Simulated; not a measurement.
# Puckered GeSe bilayer (AB) in a perpendicular field, part 2 of 4

What dipole does a perpendicular field induce in the puckered GeSe bilayer (AB), and does the gap follow? A positive field points along +c.

Plane-wave DFT, PBE-D3(BJ), built-in PAW (the session's first sound run).

So far. Step 2 (Relaxing the slab): The lattice constant a goes from 4.260 to 4.316 Å.

### 3. Atoms held, field 0, start network

A sawtooth potential applies the field, turning back in the middle of the vacuum. With the dipole correction the typed value is the field outside the slab. The induced dipole is small, so the SCF threshold is tight.

The cell differs from the one that the last finished run ended in (c 47.392 → 26.071 Å).

Input file input.yaml:

```yaml
crystal:
  lattice:
    - [4.3158741467, 0.0, 0.0]
    - [0.0, 3.9295510464, 0.0]
    - [0.0, 0.0, 26.071278662]
  atoms:
    - { symbol: Ge, position: [0.0459451738, 0.0, 0.3452074644] }
    - { symbol: Se, position: [0.4524343159, 0.5, 0.3458589317] }
    - { symbol: Se, position: [0.9536181761, 0.0, 0.4412433424] }
    - { symbol: Ge, position: [0.5480023341, 0.5, 0.4427654303] }
    - { symbol: Ge, position: [0.0480023341, 0.5, 0.5572345697] }
    - { symbol: Se, position: [0.4536181761, 0.0, 0.5587566576] }
    - { symbol: Se, position: [0.9524343159, 0.5, 0.6541410683] }
    - { symbol: Ge, position: [0.5459451738, 0.0, 0.6547925356] }
kpoints:
  mp_grid: { grid: [10, 12, 1] }
  band_path:
    path:
      - [0, 0, 0]
      - [0.5, 0, 0]
      - [0.5, 0.5, 0]
      - [0, 0, 0]
      - [0, 0.5, 0]
      - [0.5, 0.5, 0]
    npoints: 16
hamiltonian:
  xc: pbe
  dispersion: d3bj
scf:
  occupations: { method: fermi_dirac, width: 0.02585 }
  convergence: { dr2_threshold: 1.0e-10 }
efield:
  axis: 3
  dipole_correction: true
  ramp_position: 0.97
  ramp_width: 0.06
  amplitude: 0
output:
  dos: { projected: true, e_range: [-6, 5] }
  bader: true
  write_potential: true
  write_density: true
  volumetric_format: npy
  elf: true
```

Started as:

```sh
dft run input.yaml --threads 4 --pin off --max-ram 12288MiB --backend cpu --events-out ev --progress --plain --runs-dir out
```

Numbers of over 12 decimals in the logs are rounded to 6 here.

The program printed:

```text
[...]
Crystal: 8 atoms, lattice volume = 442.154 Å³
Basis set: ecut = 420 eV, 8661 PW (Γ)
Bands: 72, of which v1, the nominal top of the filled ones, is band 60 counted from 1 (59 counted from 0)
Symmetry: 2 space group operations
k-points: 42 of 120 (time reversal used)
[...]
SCF iter   1: F=—  HF=-39060.271856 eV  |F-HF|=—  |Δ(HF+E_count)|=         —  Δρ=1.37e-3  dr2=2.65e-2  ethr=1.77e-3  p=0.000 e·Å  D=7.25e-14 V/Å  ΔV_dip=-0.00 eV  dr2_dipole=3.54e-10  V_vac-E_F(+/−)=4.22/4.22 eV  ⟨swp⟩=7.1  Hψ=11361  notcnv=0  defer=20
efield: sawtooth ramp at fractional position 0.9700 (set: `efield.ramp_position`, or a place that a band, a saddle search or an elastic batch's reference lends), width 0.0600; the density the first Hamiltonian is built on has a dipole p = 0.000 e·Å; the dipole correction subtracts the counter field D = 7.25e-14 V/Å, which shifts the + side's vacuum level by -0.00 eV against the − side's; the planar-averaged density in the ramp window peaks in size at 5.9e-6 e/Å³
[...]
SCF iter   2: F=—  HF=-39060.267079 eV  |F-HF|=—  |Δ(HF+E_count)|=   4.78e-3  Δρ=6.91e-4  dr2=1.23e-2  ethr=2.20e-5  p=0.000 e·Å  D=3.98e-6 V/Å  ΔV_dip=-0.00 eV  dr2_dipole=1.08e-9  V_vac-E_F(+/−)=4.19/4.19 eV  ⟨swp⟩=2.6  Hψ=4820  notcnv=0  defer=227
[...]
SCF iter  12: F=-39060.266358 eV  HF=-39060.266358 eV  |F-HF|=3.13e-10  |Δ(HF+E_count)|=  7.28e-12  Δρ=4.64e-8  dr2=2.02e-11  ethr=1.00e-12  p=-0.000 e·Å  D=-5.29e-8 V/Å  ΔV_dip=0.00 eV  dr2_dipole=2.38e-14  V_vac-E_F(+/−)=4.04/4.04 eV  ⟨swp⟩=9.8  Hψ=10157  notcnv=0
[...]
SCF 1 converged in 12 iterations: F = -39060.266358 eV  dr2 = 2.02e-11
[...]
NSCF: frozen V_eff on 81 k-points
efield: sawtooth ramp at fractional position 0.9700 (kept from the solve that this one continues, or follows in the run), width 0.0600; the density the first Hamiltonian is built on has a dipole p = -0.000 e·Å; the dipole correction subtracts the counter field D = -5.29e-8 V/Å, which shifts the + side's vacuum level by +0.00 eV against the − side's; the planar-averaged density in the ramp window peaks in size at 4.0e-6 e/Å³
WARN: The output density's exchange-correlation potential varies sharply where the density is thin. Do not read a vacuum level from v_tot or v_xc, or from such a field of the output density. On a cell that repeats whose density bears no net charge and no dipole along the vacuum's axis use v_es (v_loc + v_h of the components); under efield.dipole_correction with no amplitude use v_es + v_field, which holds any externa [...]
SCF converged after 12 iterations
Free energy (F): -39060.266358 eV
[...]
Internal energy: -39060.266358 eV  (E = F + TS)
E sigma→0 (E₀):  -39060.266358 eV
Fermi energy:    1.449345 eV
Dipole field:    D = -0.000000 V/Å  (p = -0.000000 e·Å, saw-weighted, corrected)
Work function:   Φ+ = 4.0372 eV   Φ− = 4.0372 eV
Levels:          The Fermi level and band energies are counted from a zero that moves with the ramp; work functions are not
[...]
--- Band table (eV; the first three rows and the last of 42) ---
  k-point 0: bands = [... 56 lower, -0.9268, -0.7455, 0.2764, 0.3671, 2.1046, 3.4199, 3.6122, 3.6565, ... 8 higher]
  k-point 1: bands = [... 56 lower, -0.7758, -0.6526, 0.2828, 0.3625, 2.1084, 3.4847, 3.7726, 3.8770, ... 8 higher]
  k-point 2: bands = [... 56 lower, -0.5063, -0.4898, 0.2653, 0.3005, 2.1388, 3.3728, 3.7095, 3.7313, ... 8 higher]
  k-point 41: bands = [... 56 lower, -0.8329, -0.8329, -0.8226, -0.8226, 3.8616, 3.8616, 4.0216, 4.0216, ... 8 higher]
--- Bader charges: 8 sites ---
  site symbol  charge [e]  shift [e]
     0     Ge      0.6603     0.0010
     1     Se     -0.6611     0.0009
     2     Se     -0.6598     0.0010
     3     Ge      0.6606     0.0009
     4     Ge      0.6606     0.0009
     5     Se     -0.6598     0.0010
     6     Se     -0.6611     0.0009
     7     Ge      0.6602     0.0010
  estimated error of the sums over rays = 3.4e-4 e
```

Wall time 1.7 min (4 threads of Arm Neoverse V1, shared host); peak memory 2.2 GiB; 6.9 min of CPU time.

Numbers from this step:

- gap on the k-mesh: 1.178 eV
- dipole along the normal: -4.70e-7 e·Å
- gap along the path: 1.151 eV
- smallest direct gap along the path: 1.151 eV
- ionisation energy, upper face: 4.613 eV
- electron affinity, upper face: 3.462 eV
- gap, the smaller of path and mesh: 1.151 eV

Running mean over a fixed 2.8 Å (it still follows the layers) of the planar mean; the ramp of the sawtooth is left out. Table of electron's electrostatic potential energy less the Fermi level by z:

| z (Å) | electron's electrostatic potential energy less the Fermi level (eV) |
| --- | --- |
| 3.5 | 4.04 |
| 4.0 | 4.04 |
| 4.5 | 4.04 |
| 5.0 | 4.03 |
| 5.5 | 4.02 |
| 6.0 | 3.98 |
| 6.5 | 3.79 |
| 7.0 | 2.95 |
| 7.5 | 1.04 |
| 8.0 | -1.17 |
| 8.5 | -2.69 |
| 9.0 | -3.22 |
| 9.5 | -3.76 |
| 10.0 | -4.29 |
| 10.5 | -4.32 |
| 11.0 | -3.85 |
| 11.5 | -3.34 |
| 12.0 | -3.01 |
| 12.5 | -2.32 |
| 13.0 | -1.99 |
| 13.5 | -2.23 |
| 14.0 | -2.93 |
| 14.5 | -3.30 |
| 15.0 | -3.75 |
| 15.5 | -4.29 |
| 16.0 | -4.33 |
| 16.5 | -3.86 |
| 17.0 | -3.28 |
| 17.5 | -2.81 |
| 18.0 | -1.45 |
| 18.5 | 0.716 |
| 19.0 | 2.73 |
| 19.5 | 3.73 |
| 20.0 | 3.97 |
| 20.5 | 4.02 |
| 21.0 | 4.03 |
| 21.5 | 4.04 |
| 22.0 | 4.04 |
| 22.5 | 4.04 |
| 23.0 | 4.04 |

The density of states has structure finer than the step of the table below, so its rows give means over 0.2 eV, whole bins alone (the curve runs from -6 to 2.57 eV). Peaks (eV: height): -4.26: 8.24, -3.85: 9.37, -2.61: 10.9, -2.22: 7.82, -1.75: 7.33, -1.26: 12.9, 0.84: 8.63.

The density of states by energy, zero at the Fermi level of the run, which the smearing sets inside the gap; means over each step:

energy (eV), density of states (states/eV a cell) and a bar:
```
     -5.8        0.0 
     -5.6        0.5 ##
     -5.4        2.4 ########
     -5.2        3.0 ###########
     -5.0        4.0 ##############
     -4.8        3.2 ###########
     -4.6        3.3 ############
     -4.4        5.1 ##################
     -4.2        6.0 #####################
     -4.0        5.7 ####################
     -3.8        7.1 #########################
     -3.6        5.5 ###################
     -3.4        5.2 ##################
     -3.2        5.7 ####################
     -3.0        6.5 #######################
     -2.8        4.7 #################
     -2.6        8.5 ##############################
     -2.4        6.0 #####################
     -2.2        5.0 ##################
     -2.0        4.0 ##############
     -1.8        5.3 ###################
     -1.6        6.2 ######################
     -1.4        6.0 #####################
     -1.2        7.6 ###########################
     -1.0        2.4 #########
     -0.8        1.4 #####
     -0.6        0.2 #
     -0.4        0.0 
     -0.2        0.0 
      0.0        0.0 
      0.2        0.0 
      0.4        0.0 
      0.6        0.7 ###
      0.8        5.4 ###################
      1.0        4.7 #################
      1.2        4.6 ################
      1.4        4.2 ###############
      1.6        4.5 ################
      1.8        5.5 ####################
      2.0        6.2 ######################
      2.2        6.8 ########################
      2.4        6.8 ########################
```

Projected DOS per atom over height of the atomic layer and energy from the Fermi level. Layers: GeSe GeSe GeSe GeSe from below.

Ten even steps from '_' (0.00 states/eV) to '@' (0.84 states/eV), each cell a mean:
```
@@%%%%@@
%%%%%%%%
##++++##
********
++****++
________
________
________
........
%%####%%
@@@@@@@@
********
%%####%%
@@@@@@@@
@@%%%%@@
%%####%%
@@@@@@@@
##@@@@##
==++++==
++****++
::----::
________
```
Columns: height of the atomic layer (Å) from 9.01 to 17.1 (not evenly spaced); rows upwards: energy from the Fermi level (eV) from -5.96 to 2.5.

Electronic bands along the path, in eV, zero at the Fermi level of the run, which the smearing sets inside the gap:

| point | band 57 | band 58 | band 59 | band 60 | band 61 | band 62 | band 63 | band 64 |
| --- | --- | --- | --- | --- | --- | --- | --- | --- |
| Γ | -2.38 | -2.19 | -1.17 | -1.08 | 0.66 | 1.97 | 2.16 | 2.21 |
| halfway | -1.82 | -1.57 | -1.20 | -1.15 | 0.93 | 1.21 | 1.68 | 2.17 |
| X | -1.19 | -1.19 | -0.89 | -0.89 | 0.86 | 0.86 | 1.24 | 1.24 |
| halfway | -2.19 | -2.19 | -1.71 | -1.71 | 1.90 | 1.90 | 2.87 | 2.87 |
| S | -2.28 | -2.28 | -2.27 | -2.27 | 2.41 | 2.41 | 2.57 | 2.57 |
| halfway | -1.94 | -1.93 | -1.22 | -0.99 | 0.85 | 1.14 | 1.72 | 1.86 |
| Γ | -2.38 | -2.19 | -1.17 | -1.08 | 0.66 | 1.97 | 2.16 | 2.21 |
| halfway | -1.77 | -1.68 | -1.30 | -1.25 | 0.81 | 1.27 | 1.48 | 2.03 |
| Y | -1.67 | -1.54 | -1.53 | -1.47 | 0.80 | 0.85 | 0.93 | 0.94 |
| halfway | -2.38 | -2.13 | -2.08 | -1.81 | 1.64 | 1.90 | 2.34 | 2.39 |
| S | -2.28 | -2.28 | -2.27 | -2.27 | 2.41 | 2.41 | 2.57 | 2.57 |

Electrostatic potential energy in the ca plane at fractional y = 0.000, with atoms of Ge and Se within 0.2 Å of it. With pseudopotentials it is smooth inside the atoms' cores, unlike the true potential.

Ten even steps from '0' (-26 eV) to '9' (5 eV), each cell a mean:
```
99999999999999999997300037525642799999999999
99999999999999999998743578723424899999999998
99999999999999999999988899864357999998899875
99999999999999999999999999998889999853468740
99999999999999999999999999999999998524326620
99999999999999999999999999999999997346624620
99999999999999999999998999999999998335525762
99999999999999999999876789999999998622247887
99999999999999999998510158887679999876789999
99999999999999999986100027742236999999999999
99999999999999999986100016625543899999999999
```
Columns run along c (16.0 Å, from fractional 0.04 to 0.65 of the cell; values clipped at the 3rd and 97th percentile), rows up along a (4.3 Å). Atoms in or near the plane, at fractional coordinates: Ge at (0.35, 0.05), Se at (0.44, 0.95), Se at (0.56, 0.45).

Valence density in the ca plane at fractional y = 0.000, with atoms of Ge and Se within 0.2 Å of it. It is the smooth field of the valence electrons, not physical close to the nuclei.

Ten steps, logarithmic in the rise over the least value, from '0' (0 e/Å³) to '9' (40 e/Å³), each cell a mean:
```
00000000000000000001245411248973100000000000
00000000000000000000111111125642100000000000
00000000000000000000000000012211000000000001
00000000000000000000000000000100000112211113
00000000000000000000000000000000000246531126
00000000000000000000000000000000001269842125
00000000000000000000000000000000001258741112
00000000000000000000001000000000000123321000
00000000000000000000123210011110000011110000
00000000000000000001268621123321000000000000
00000000000000000001379721137862100000000000
```
Columns run along c (16.0 Å, from fractional 0.04 to 0.65 of the cell), rows up along a (4.3 Å). Atoms in or near the plane, at fractional coordinates: Ge at (0.35, 0.05), Se at (0.44, 0.95), Se at (0.56, 0.45).

ELF in the ca plane at fractional y = 0.000, with atoms of Ge and Se within 0.2 Å of it. It is the smooth field of the valence electrons, not physical close to the nuclei.

Ten even steps from '0' (0.00) to '9' (0.84), each cell a mean:
```
00000000000000014899632346883269940000000001
00000000000000002589865545787689720012211112
00000000000000000135665322578887401477753223
00000000000000000000111001256653115899987432
00000000000000000000000000012210028997798631
00000000000000000000000000000000048972389742
00000000000000000000112110000000038973488644
00000000000000000012333221134542015888887434
00000000000000000245543333578997302578874111
00000000000000002687510135899999710134431000
00000000000000014898500136985479940001100000
```
Columns run along c (16.0 Å, from fractional 0.04 to 0.65 of the cell), rows up along a (4.3 Å). Atoms in or near the plane, at fractional coordinates: Ge at (0.35, 0.05), Se at (0.44, 0.95), Se at (0.56, 0.45).

The gap is 1.15 eV, with the valence edge 4.61 eV and the conduction edge 3.46 eV under the upper vacuum level.

### 4. Single point, field 0.1 V/Å

input.yaml, as its differences from that of step 3:

```diff
@@ -34,8 +34,6 @@
   dipole_correction: true
-  ramp_position: 0.97
-  ramp_width: 0.06
-  amplitude: 0
+  ramp_position: 0.9578
+  ramp_width: 0.0844
+  amplitude: 0.1
 output:
-  dos: { projected: true, e_range: [-6, 5] }
-  bader: true
   write_potential: true
@@ -43,2 +41 @@
   volumetric_format: npy
-  elf: true
```

The program printed:

```text
[...]
Crystal: 8 atoms, lattice volume = 442.154 Å³
Basis set: ecut = 420 eV, 8661 PW (Γ)
Bands: 72, of which v1, the nominal top of the filled ones, is band 60 counted from 1 (59 counted from 0)
Symmetry: 2 space group operations
k-points: 42 of 120 (time reversal used)
[...]
k-point 0: bands = [... 56 lower, -0.9112, -0.7440, 0.2702, 0.3725, 2.1026, 3.4171, 3.6074, 3.6604, ... 8 higher]
  k-point 1: bands = [... 56 lower, -0.7795, -0.6495, 0.2763, 0.3683, 2.1065, 3.4824, 3.7695, 3.8784, ... 8 higher]
  k-point 2: bands = [... 56 lower, -0.5198, -0.4777, 0.2560, 0.3095, 2.1370, 3.3712, 3.7027, 3.7363, ... 8 higher]
  k-point 41: bands = [... 56 lower, -0.8560, -0.8474, -0.8106, -0.7986, 3.8418, 3.8803, 3.9888, 4.0532, ... 8 higher]
[key lines of the parts left out:]
SCF converged after 15 iterations
Free energy (F): -39060.271130 eV
Fermi energy:    1.449798 eV
Dipole field:    D = 0.039061 V/Å  (p = 0.095445 e·Å, saw-weighted, corrected)
```

It took 95 s on 4 threads; peak memory 1.8 GiB.

The dipole is 0.0954 e·Å, and the gap 1.141 eV.

### 5. Atoms held, field -0.1 V/Å

input.yaml, as its differences from that of step 4:

```diff
@@ -36,3 +36,3 @@
   ramp_width: 0.0844
-  amplitude: 0.1
+  amplitude: -0.1
 output:
```

The program printed:

```text
[...]
Crystal: 8 atoms, lattice volume = 442.154 Å³
Basis set: ecut = 420 eV, 8661 PW (Γ)
Bands: 72, of which v1, the nominal top of the filled ones, is band 60 counted from 1 (59 counted from 0)
Symmetry: 2 space group operations
k-points: 42 of 120 (time reversal used)
[...]
k-point 0: bands = [... 56 lower, -0.9112, -0.7440, 0.2702, 0.3725, 2.1026, 3.4171, 3.6074, 3.6604, ... 8 higher]
  k-point 1: bands = [... 56 lower, -0.7795, -0.6495, 0.2763, 0.3683, 2.1065, 3.4824, 3.7695, 3.8784, ... 8 higher]
  k-point 2: bands = [... 56 lower, -0.5198, -0.4777, 0.2560, 0.3095, 2.1370, 3.3712, 3.7027, 3.7363, ... 8 higher]
  k-point 41: bands = [... 56 lower, -0.8560, -0.8474, -0.8106, -0.7986, 3.8418, 3.8803, 3.9888, 4.0532, ... 8 higher]
[key lines of the parts left out:]
SCF converged after 15 iterations
Free energy (F): -39060.271130 eV
Fermi energy:    1.449798 eV
Dipole field:    D = -0.039061 V/Å  (p = -0.095445 e·Å, saw-weighted, corrected)
```

Run time: 96 s. Hardware: 4 threads; peak memory 1.8 GiB; 6.3 min of CPU time.

The dipole is -0.0954 e·Å, and the gap 1.141 eV.

### 6. Single point, field 0.5 V/Å

input.yaml, as its differences from that of step 5:

```diff
@@ -34,5 +34,5 @@
   dipole_correction: true
-  ramp_position: 0.9578
-  ramp_width: 0.0844
-  amplitude: -0.1
+  ramp_position: 0.8952
+  ramp_width: 0.2097
+  amplitude: 0.5
 output:
```

The program printed:

```text
[...]
Crystal: 8 atoms, lattice volume = 442.154 Å³
Basis set: ecut = 420 eV, 8661 PW (Γ)
Bands: 72, of which v1, the nominal top of the filled ones, is band 60 counted from 1 (59 counted from 0)
Symmetry: 2 space group operations
k-points: 42 of 120 (time reversal used)
[...]
k-point 0: bands = [... 56 lower, -0.8344, -0.7141, 0.1848, 0.4365, 2.0502, 3.3151, 3.5146, 3.6969, ... 8 higher]
  k-point 1: bands = [... 56 lower, -0.8366, -0.6040, 0.1930, 0.4329, 2.0557, 3.3765, 3.7077, 3.8836, ... 8 higher]
  k-point 2: bands = [... 56 lower, -0.6104, -0.4205, 0.1783, 0.3783, 2.0904, 3.3262, 3.5977, 3.7464, ... 8 higher]
  k-point 41: bands = [... 56 lower, -0.9560, -0.9540, -0.7305, -0.7116, 3.7511, 3.8456, 3.9431, 4.1666, ... 8 higher]
[key lines of the parts left out:]
SCF converged after 14 iterations
Free energy (F): -39060.385722 eV
Fermi energy:    1.443736 eV
Dipole field:    D = 0.195513 V/Å  (p = 0.477737 e·Å, saw-weighted, corrected)
```

Run time: 98 s. Hardware: 4 threads; peak memory 1.8 GiB; 6.4 min of CPU time.

The dipole is 0.478 e·Å, and the gap 0.988 eV.

### 7. Single point, field -0.3 V/Å

input.yaml, as its differences from that of step 6:

```diff
@@ -34,6 +34,8 @@
   dipole_correction: true
-  ramp_position: 0.8952
-  ramp_width: 0.2097
-  amplitude: 0.5
+  ramp_position: 0.9551
+  ramp_width: 0.0899
+  amplitude: -0.3
 output:
+  dos: { projected: true, e_range: [-6, 5] }
+  bader: true
   write_potential: true
@@ -41 +43,2 @@
   volumetric_format: npy
+  elf: true
```

The program printed:

```text
[...]
Crystal: 8 atoms, lattice volume = 442.154 Å³
Basis set: ecut = 420 eV, 8661 PW (Γ)
Bands: 72, of which v1, the nominal top of the filled ones, is band 60 counted from 1 (59 counted from 0)
Symmetry: 2 space group operations
k-points: 42 of 120 (time reversal used)
[...]
--- Bader charges: 8 sites ---
  site symbol  charge [e]  shift [e]
     0     Ge      0.6745     0.0010
     1     Se     -0.6486     0.0009
     2     Se     -0.6649     0.0010
     3     Ge      0.6545     0.0009
     4     Ge      0.6665     0.0009
     5     Se     -0.6544     0.0010
     6     Se     -0.6734     0.0009
     7     Ge      0.6458     0.0010
  estimated error of the sums over rays = 3.5e-4 e
[key lines of the parts left out:]
SCF converged after 13 iterations
Free energy (F): -39060.309314 eV
Fermi energy:    1.449526 eV
Dipole field:    D = -0.117222 V/Å  (p = -0.286431 e·Å, saw-weighted, corrected)
```

It took 1.9 min on 4 threads; peak memory 2.2 GiB.

The dipole is -0.286 e·Å, and the gap 1.072 eV.

(Part 2 of 4 ends here.)

[Logs are printed without paths, hosts, clocks, repeated set-up lines and the standing remarks that a program may print on its own settings, such as how far it seeks lower states.]

[Hosts, paths, dates, database ids (printed as entryN), source tags and the programs' standing remarks are cut or masked in the printed files.]

[Maps of the electrostatic potential energy from the program leave out the sawtooth potential of an applied field or a dipole correction, so their vacuum need not be flat; planar profiles and work functions include it.]
